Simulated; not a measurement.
# Twisted h-ZnO/Janus MoSSe double bilayer, 38.21° (70 atoms): cost and accuracy of settings, part 2 of 2

One fixed geometry of twisted h-ZnO/Janus MoSSe double bilayer, 38.21° (70 atoms) is solved on a ladder of settings.

Kohn-Sham DFT, PBE+D3(BJ), PAW (set soft_2), plane waves.

The cell: 14 Zn, 14 O, 14 Mo, 14 S and 14 Se. The Brillouin zone is sampled at Γ only, in a cell whose shortest periodic width is 7 Å.

So far. Step 5 (Functional r2SCAN+D3(BJ) (500 eV)): Forces differ from the reference by 69 meV/Å r.m.s., 36 % of their size; the gap by +0.20 eV. It took 1.7 min and 15 cycles; the reference's time can't be set against it, since the two runs asked for unlike analyses. Step 6 (Dispersion D4): Forces differ from the reference by 8.4 meV/Å r.m.s., 4.4 % of their size.

## (8) The reference in detail (continued)

Valence density in the cb plane at fractional x = 0.093, with atoms of O and Zn and Mo and S and Se within 0.2 Å of it. It is the smooth field of the valence electrons, not physical close to the nuclei.

Ten steps, logarithmic in the rise over the least value, from '0' (0 e/Å³) to '9' (30 e/Å³), each cell a mean:
```
11100000012110000012222222222210000000011122
22110000001100000012221111122210000001111222
45310000000000000011111111111110000012222222
67520000000000000001111000011000000124532111
46420000000000000000000000000000000135642111
23210000001100000000000111000000000124532111
33210000023210000011111111111100000012222111
55420000157631000123322111122221000001112344
66530000269941000137752111233331000000113566
55420000157731000249973111232232000000013666
23210000123210000137752111233332000000013566
11000000122210000123322112223221000000011344
00000000134421000011112344322110000000001111
00000000145531000000113566421000000000000000
00000000134421000000013566521000000000000000
11000000122210000000112566421000000000000000
12100000011100000001111343211100000001111111
22210000001000000001111111111100000012221111
23210000000000000001111111111000000124432111
12100000001100000000000011000000000134532111
01000000012210000000000111100000000123322111
00000000123310000000111222111000000012211111
01000000123210000011111233211110000001111111
```
Columns run along c (16.0 Å, from fractional 0.20 to 0.76 of the cell), rows up along b (8.6 Å). Atoms in or near the plane, at fractional coordinates: O at (0.21, 0.62), Zn at (0.33, 0.62), Mo at (0.51, 0.35), S at (0.56, 0.58), Se at (0.45, 0.58), Mo at (0.74, 0.58).

Mean intrinsic-atomic-orbital charges: Mo +0.22, O -1.44, S -0.13, Se -0.09, Zn +1.44 e. The largest share in the top eV of filled states is Mo d (42 % of the projected weight), and in the lowest eV of empty states Mo d (65 % of the projected weight). The potential slopes across the vacuum by 0.12 eV/Å: the slab bears a dipole, and with periodic images along the normal there is no flat vacuum level to read.

## (9) Distances and neighbours

Bonds and neighbours are counted at the geometry of the runs.

Normalised to the volume that the atoms fill. Pair distribution functions g(r), in bins of 0.2 Å:

```tsv
r (Å)	total	Mo-Mo	Mo-O	Mo-S	Mo-Se	Mo-Zn	O-O
1.80	2.17	0.00	0.00	0.00	0.00	0.00	0.00
2.00	0.16	0.00	0.00	0.00	0.00	0.00	0.00
2.20	0.00	0.00	0.00	0.00	0.00	0.00	0.00
2.40	1.40	0.00	0.00	17.46	0.00	0.00	0.00
2.60	1.28	0.00	0.00	0.00	16.05	0.00	0.00
2.80	0.00	0.00	0.00	0.00	0.00	0.00	0.00
3.00	0.00	0.00	0.00	0.00	0.00	0.00	0.00
3.20	4.12	19.40	0.00	0.00	0.00	0.00	18.90
3.40	0.17	0.00	0.00	0.00	0.00	0.00	0.44
3.60	0.09	0.00	0.00	0.00	0.00	0.00	0.00
3.80	1.05	0.00	0.00	0.00	0.00	0.00	1.63
4.00	1.28	0.00	0.00	6.25	0.00	0.00	5.10
4.20	0.59	0.00	0.00	0.00	6.05	0.00	0.00
4.40	0.06	0.00	0.00	0.00	0.00	0.00	0.00
4.60	0.87	0.00	0.00	0.00	0.00	0.00	0.00
4.80	0.46	0.00	0.00	0.00	0.00	0.00	0.00
5.00	1.34	0.00	0.00	0.67	0.00	0.00	3.04
5.20	1.53	0.00	0.35	7.59	9.30	0.27	0.93
5.40	0.16	0.00	0.42	0.00	0.00	0.42	0.00
5.60	1.42	6.45	0.39	0.00	0.00	0.47	6.46
5.80	0.15	0.00	0.43	0.00	0.00	0.36	0.00
6.00	1.23	0.00	0.34	2.83	0.00	0.41	5.65
6.20	0.23	0.00	0.32	0.00	1.34	0.44	0.00
6.40	0.62	1.28	0.53	0.00	0.00	0.24	1.05
6.60	1.18	3.56	0.23	0.00	0.00	0.45	3.79
6.80	0.77	2.19	0.27	0.00	0.00	0.26	0.00
7.00	1.07	0.00	0.40	4.26	6.34	0.45	0.00
7.20	0.50	0.00	0.38	0.00	0.00	0.19	0.00
```

Bonds by pair of elements; cutoffs follow the first minimum of g(r), held within bounds set by covalent radii, and pairs that aren't listed don't count as bonded:

```tsv
pair A-B	cutoff (Å)	bonds	mean length (Å)	spread (Å)	shortest (Å)	B about A	A about B
Mo-S	3.03	42	2.42	0.015	2.39	3	3
Mo-Se	3.21	42	2.53	0.012	2.51	3	3
O-Zn	2.33	42	1.88	0.014	1.85	3	3
```

How many atoms have how many bonded neighbours:

```tsv
element	mean	3	6
Mo	6	0	14
O	3	14	0
S	3	14	0
Se	3	14	0
Zn	3	14	0
```

Bond angles, per cent of each kind in bins of 5°:

```tsv
angle (°)	S-Mo-Se	Zn-O-Zn	O-Zn-O	Mo-Se-Mo	Se-Mo-Se
75–80	0.0	0.0	0.0	47.6	45.2
80–85	33.3	0.0	0.0	52.4	54.8
85–90	0.0	0.0	0.0	0.0	0.0
90–95	0.0	0.0	0.0	0.0	0.0
95–100	0.0	0.0	0.0	0.0	0.0
100–105	0.0	0.0	0.0	0.0	0.0
105–110	0.0	0.0	0.0	0.0	0.0
110–115	0.0	0.0	0.0	0.0	0.0
115–120	0.0	52.4	54.8	0.0	0.0
120–125	0.0	47.6	45.2	0.0	0.0
125–130	0.0	0.0	0.0	0.0	0.0
130–135	19.8	0.0	0.0	0.0	0.0
135–140	46.8	0.0	0.0	0.0	0.0
```

Bond angles (no mean is given where the spread exceeds 20°):

```tsv
angle	count	mean (°)	spread (°)
S-Mo-Se	126	-	-
Zn-O-Zn	42	120	0.7
O-Zn-O	42	120	0.7
Mo-Se-Mo	42	80	0.4
Se-Mo-Se	42	80	0.5
```

First main peaks of g(r), for some of the pairs, lie near 3.26 Å (Mo-Mo), 2.42 Å (Mo-S), 2.53 Å (Mo-Se) and 3.26 Å (O-O). By these cutoffs all Mo atoms have 6, all O atoms have 3, all S atoms have 3 and all Se atoms have 3 bonded neighbours.

Local excerpt of 17 atoms (numbers count through the whole input) about O2, which bears the longest force; x, y, z are measured from there.

```tsv
atom	x	y	z	distance (Å)	bonds	intrinsic-atomic-orbital charge (e)	Fx	Fy	Fz (eV/Å)
O2	0.00	0.00	0.00	0.00	3	-1.44	-0.621	0.463	0.088
Zn5	1.81	0.39	0.00	1.85	3	1.45	0.326	0.008	0.106
Zn13	-0.65	-1.75	0.00	1.87	3	1.45	0.023	-0.054	0.084
Zn1	-1.25	1.45	0.01	1.92	3	1.44	0.145	-0.331	0.086
O6	3.04	-1.04	0.01	3.21	3	-1.44	0.156	-0.020	0.071
O14	0.58	-3.17	-0.01	3.22	3	-1.44	0.187	0.023	0.076
O10	-2.48	-2.10	-0.01	3.26	3	-1.44	-0.081	0.037	0.076
O8	2.44	2.16	-0.01	3.26	3	-1.44	-0.034	-0.006	0.069
O4	-0.65	3.22	-0.02	3.29	3	-1.44	0.303	-0.046	0.083
O12	-3.11	1.11	0.00	3.30	3	-1.44	0.266	-0.477	0.060
Zn27	-0.03	0.02	3.42	3.42	3	1.43	0.006	0.086	-0.097
Zn3	2.43	-2.83	0.01	3.73	3	1.44	-0.140	0.199	0.082
Zn9	-3.72	-0.69	0.00	3.78	3	1.44	-0.132	0.156	0.123
Zn7	1.21	3.58	0.00	3.78	3	1.44	-0.169	-0.072	0.077
O28	1.22	-1.38	3.43	3.90	3	-1.43	-0.197	-0.113	0.054
O24	-1.88	-0.33	3.43	3.92	3	-1.43	0.248	-0.006	0.037
O16	0.59	1.81	3.43	3.92	3	-1.43	0.163	-0.077	0.047
```

The column of bonds counts only the pairs Mo-S within 3.03 Å, Mo-Se within 3.21 Å, O-Zn within 2.33 Å; other neighbours, such as metal atoms beside each other in a compound, aren't counted, and periodic images can show an atom twice.

## (10) Outcome

```json
{"free energy per atom": "-3043.4905 eV/atom", "r.m.s. force component": "0.1898 eV/Å", "gap (highest filled to lowest empty level)": "1.089 eV", "wall time of the 5 DFT runs": "5.7 min"}
```

In words: Tightening the reference moves its forces by 7.1 % with cutting off the images along the normal, so it isn't converged in the treatment of images. No finished run tests a higher cutoff or a denser k-mesh on its own, so convergence there is open. Among the changes of functional, dispersion, potentials or spin set against this reference, functional BLYP+D3(BJ) moves the forces most, by 139 meV/Å r.m.s. (73 %).

In the run with isolated slab (cell lengthened by the program): the potential stands 5.94 eV above the highest filled level over the upper face and 4.38 eV under the lower one, a reading of the ionisation potential at this level on the run's k-points; the difference is the slab's dipole. In the reference run: between filled and empty levels lie 1.09 eV at Γ alone; the mesh holds the band edges only if they fold onto it, so the gap at this level can be narrower or closed, while semilocal functionals tend to narrow gaps against experiment. Counting bonds as in the table, all Mo atoms have 6, all O atoms have 3, all S atoms have 3 and all Se atoms have 3 bonded neighbours.

Caveats: The geometry was built by rule, was displaced at random and isn't relaxed at this level: its force components are 0.19 eV/Å r.m.s. The slab bears a dipole and has periodic images along its normal, so a spurious field crosses the vacuum.

Measured cost of this study's runs, whether or not they are used above (SCF and DOS, ZnMoSeSO, 70 atoms, k-mesh 1×1×1), all on 4 threads of Arm Neoverse V2, shared host:

| level | cutoff | runs | wall time |
| --- | --- | --- | --- |
| PBE+D3(BJ) | 420 eV | 2 | 39 s to 2 min each |
| BLYP+D3(BJ) | 420 eV | 1 | 37 s |
| r2SCAN+D3(BJ) | 500 eV | 1 | 1.7 min |
| PBE+D4 | 420 eV | 1 | 37 s |

[Logs are printed without paths, hosts, clocks, repeated set-up lines and the standing remarks that a program may print on its own settings, such as how far it seeks lower states.]

[Hosts, paths, dates, database ids (printed as entryN), source tags and the programs' standing remarks are cut or masked in the printed files.]
